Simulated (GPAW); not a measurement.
# CdBr2 (1T monolayer): G0W0 with GPAW, start to end

Aim: the G0W0 gap of CdBr2 (1T monolayer) on LDA, step by step.

Calculated with GPAW 26.7.0; LDA and many-body steps on it, plane waves.

Report form: the programs' logs are mostly left out.

### Step 1. The structure

The cell holds 3 atoms: 1 Cd and 2 Br. Its edges and angles: a = 3.838 Å, b = 3.838 Å, c = 14.100 Å, α = 90.0°, β = 90.0°, γ = 120.0°. Vacuum lies along c.

The start is a generated structure, not a measured one.

### Step 2. Relaxation

This step: GPAW 26.7.0; DFT, LDA, plane waves, PAW.

A relaxation at this level of theory: leftover forces would pass straight into the levels.

Contents of run.py:

```python
import json
import numpy as np
from gpaw.mpi import world
from ase import Atoms
from ase.constraints import FixSymmetry
from ase.filters import FrechetCellFilter
from ase.optimize import BFGS
from gpaw import GPAW, PW, FermiDirac

atoms = Atoms(['Cd', 'Br', 'Br'],
    cell=[[3.8375485800, 0.0000000000, 0.0000000000],
      [-1.9187742900, 3.3234145585, 0.0000000000],
      [0.0000000000, 0.0000000000, 14.1000000000]],
    scaled_positions=[[0.0000000000, 0.0000000000, 0.5000000000],
      [0.3333333333, 0.6666666667, 0.6105916257],
      [0.6666666667, 0.3333333333, 0.3894083743]],
    pbc=(True, True, False))
atoms.set_constraint(FixSymmetry(atoms))
atoms.calc = GPAW(mode=PW(550),
    xc='LDA',
    kpts={'size': (9, 9, 1), 'gamma': True},
    occupations=FermiDirac(0.02),
    convergence={'density': 1e-5},
    txt='relax.txt')
steps = []
opt = BFGS(FrechetCellFilter(atoms, mask=[1, 1, 0, 0, 0, 1]), logfile='bfgs.log')
opt.attach(lambda: steps.append([atoms.get_potential_energy(), atoms.cell[:], atoms.positions.copy(), atoms.get_forces()]))
converged = opt.run(fmax=0.03, steps=50)
res = {'converged': bool(converged), 'steps': steps, 'cell': atoms.cell[:], 'frac': atoms.get_scaled_positions()}

if world.rank == 0:
    with open('result.json', 'w') as f:
        json.dump(res, f, default=lambda x: x.tolist())
```

Launch:

```sh
$ mpirun -n 4 gpaw python run.py
```

Wall time 39 s (4 MPI ranks of Arm Neoverse V1, shared host); peak memory 1 GiB; 2.6 min of CPU time.

Relaxation path:

```csv
step,energy less that of the first step (eV),largest force (eV/Å)
1,0.0000,0.1405
2,-0.0026,0.1089
3,-0.0100,0.0558
4,-0.0102,0.0621
5,-0.0110,0.0707
6,-0.0118,0.0571
7,-0.0124,0.0239
```

Final coordinates:

```xyz
3
Lattice="3.9001 0.0000 0.0000 -1.9500 3.3776 0.0000 0.0000 0.0000 14.1000" Properties=species:S:1:pos:R:3
Cd    0.0000    0.0000    7.0500
Br    0.0000    2.2517    8.6019
Br    1.9500    1.1259    5.4981
```

### Step 3. Ground state

The ground-state density comes first.

Contents of run.py:

```python
import json
import numpy as np
from gpaw.mpi import world
from ase import Atoms
from gpaw import GPAW, PW, FermiDirac

atoms = Atoms(['Cd', 'Br', 'Br'],
    cell=[[3.9000648323, 0.0000000000, 0.0000000000],
      [-1.9500324162, 3.3775552212, 0.0000000000],
      [0.0000000000, 0.0000000000, 14.1000000000]],
    scaled_positions=[[0.0000000000, 0.0000000000, 0.5000000000],
      [0.3333333333, 0.6666666667, 0.6100606398],
      [0.6666666667, 0.3333333333, 0.3899393602]],
    pbc=(True, True, False))
calc = GPAW(mode=PW(450),
    xc='LDA',
    kpts={'size': (9, 9, 1), 'gamma': True},
    occupations=FermiDirac(0.001),
    nbands=-7,
    convergence={'density': 1e-6, 'bands': -3},
    maxiter=100,
    txt='gs.txt')
atoms.calc = calc
res = {'energy': atoms.get_potential_energy()}
kpts = calc.get_ibz_k_points()
res['kpts'] = kpts
res['eigenvalues'] = [calc.get_eigenvalues(kpt=k) for k in range(len(kpts))]
res['n_electrons'] = calc.get_number_of_electrons()
calc.write('gs.gpw')

if world.rank == 0:
    with open('result.json', 'w') as f:
        json.dump(res, f, default=lambda x: x.tolist())
```

Launch:

```sh
$ mpirun -n 4 gpaw python run.py
```

Run time: 7 s. Hardware: 4 MPI ranks; peak memory 0.72 GiB.

This step gave:

| Property | Result |
| --- | --- |
| total energy | -8.317 eV |
| gap | 3.257 eV |
| k of the valence top | 0, 0, 0 |
| k of the conduction bottom | 0, 0, 0 |
| least direct gap | 3.257 eV |

The gap is direct, at Γ.

### Step 4. Empty states on the mesh, 6×6×1 mesh, 311 bands

The sums over transitions need many empty states on a uniform mesh; this step solves for them.

Contents of run.py:

```python
import json
import numpy as np
from gpaw.mpi import world
from gpaw import GPAW

calc = GPAW('gs.gpw').fixed_density(kpts={'size': (6, 6, 1), 'gamma': True},
    parallel={'domain': 1, 'band': 1},
    txt='nscf.txt')
calc.diagonalize_full_hamiltonian(nbands=311)
calc.write('full.gpw', mode='all')
res = {}
kpts = calc.get_ibz_k_points()
res['kpts'] = kpts
res['eigenvalues'] = [calc.get_eigenvalues(kpt=k) for k in range(len(kpts))]
res['n_electrons'] = calc.get_number_of_electrons()

if world.rank == 0:
    with open('result.json', 'w') as f:
        json.dump(res, f, default=lambda x: x.tolist())
```

Launch:

```sh
$ mpirun -n 4 gpaw python run.py
```

Wall time 1.9 min (4 MPI ranks); peak memory 5.3 GiB; 7.7 min of CPU time.

Numbers from this step:

```yaml
gap: 3.257 eV
k_of_the_valence_top: 0, 0, 0
k_of_the_conduction_bottom: 0, 0, 0
least_direct_gap: 3.257 eV
k_points_computed: 7
lowest_point_of_the_top_converged_band_above_the_valence_top: 79.5085 eV
```

On this mesh the gap is 3.257 eV.

### Step 5. Screening and self-energy, 6×6×1 mesh, 140 bands, screening to 48 eV

G0W0 replaces the xc potential by the self-energy, built once from these orbitals. Only a window of levels is corrected, while the sums run over the empty bands that the input names.

This step: G0W0 on LDA, plane waves, PAW.

Contents of run.py:

```python
import json
import numpy as np
from gpaw.mpi import world
from gpaw.response.g0w0 import G0W0

gw = G0W0('full.gpw',
    filename='gw',
    kpts=[0],
    bands=(11, 15),
    ecut=48,
    nbands=140,
    truncation='2D',
    integrate_gamma='sphere',
    q0_correction=True,
    frequencies={'type': 'nonlinear', 'domega0': 0.15, 'omega2': 15.0},
    eta=0.1,
    nblocksmax=True)
gw.calculate()
res = {mode: {k: v for k, v in r.items() if k != 'sigma_eskwn'}
       for mode, r in gw.all_results.items()}

if world.rank == 0:
    with open('result.json', 'w') as f:
        json.dump(res, f, default=lambda x: x.tolist())
```

Launch:

```sh
$ mpirun -n 4 gpaw python run.py
```

Run time: 42 s. Hardware: 4 MPI ranks; peak memory 1.4 GiB.

This step gave:

```yaml
g0w0_gap_on_the_points_computed: 5.680 eV
least_direct_g0w0_gap_on_the_computed_points: 5.680 eV
z_at_the_valence_top: 0.7864
z_at_the_conduction_bottom: 0.8225
starting_gap_on_the_mesh: 3.257 eV
k_of_the_valence_top: 0, 0, 0
k_of_the_conduction_bottom: 0, 0, 0
```

The gap on the mesh goes from 3.26 eV to 5.68 eV, a correction of +2.42 eV.

Limits: finite bands, cutoff and mesh; no spin-orbit coupling. v1 is the top filled band, c1 the lowest empty one. Levels before and after the correction, in eV, zero at the valence-band top of each column:

```csv
,conduction bottom,valence top
Kohn-Sham,3.26,0.00
G0W0,5.68,0.00
```

```csv
,level,energy (eV)
Kohn-Sham,Γ v2-v1,0.000
Kohn-Sham,Γ c1,3.257
Kohn-Sham,Γ c2,5.100
G0W0,Γ v2-v1,0.000
G0W0,Γ c1,5.680
G0W0,Γ c2,7.384
```

### Step 6. Where the time went

Times are wall times on 4 MPI ranks of Arm Neoverse V1, shared host, good to a factor of about two.

```csv
step,time,share,memory (GiB)
relaxation,39 s,19 %,1.0
ground state,7 s,3 %,0.72
empty states on the mesh,1.9 min,57 %,5.3
screening and self-energy,42 s,21 %,1.4
```

### Step 7. Outcome

| Item | Value |
| --- | --- |
| LDA gap | 3.26 eV, direct |
| G0W0 gap on the mesh | 5.68 eV |
| GW settings | 6×6×1 mesh, 140 bands, screening to 48 eV, full frequency, Hilbert transform |
| known limits | not at the basis limit; no spin-orbit coupling |

In words: G0W0 moves the gap on the mesh from 3.26 eV to 5.68 eV (+2.42 eV), with Z of 0.79 and 0.82 at the edges. Only 1 of the mesh's irreducible points was corrected, so a valley elsewhere could overtake. The dearest step here is «empty states on the mesh». Bands and cutoff are finite, so the gap is not at the basis limit. The miss can reach some tenths of an eV and take either sign; the mesh is an error of its own. These stock PAW sets were not made for GW; the filled d or f shell of Br lies in the frozen core, which bears on start and correction. In the G0W0 run levels were corrected at 1 k point alone, so a gap called «on the mesh» is the least over those, and an edge elsewhere would be missed. The many-body steps are scalar-relativistic: spin-orbit coupling is not in them.

[Paths, hosts, dates, memory and timing lines, banners, echoed tables and standing remarks are left out of the program output.]

[Logs are printed without paths, hosts, clocks, repeated set-up lines and the standing remarks that a program may print on its own settings, such as how far it seeks lower states.]

[Runs of the session that timed out or met a known fault of the program may be left out.]

[Hosts, paths, dates, database ids (printed as entryN), source tags and the programs' standing remarks are cut or masked in the printed files.]
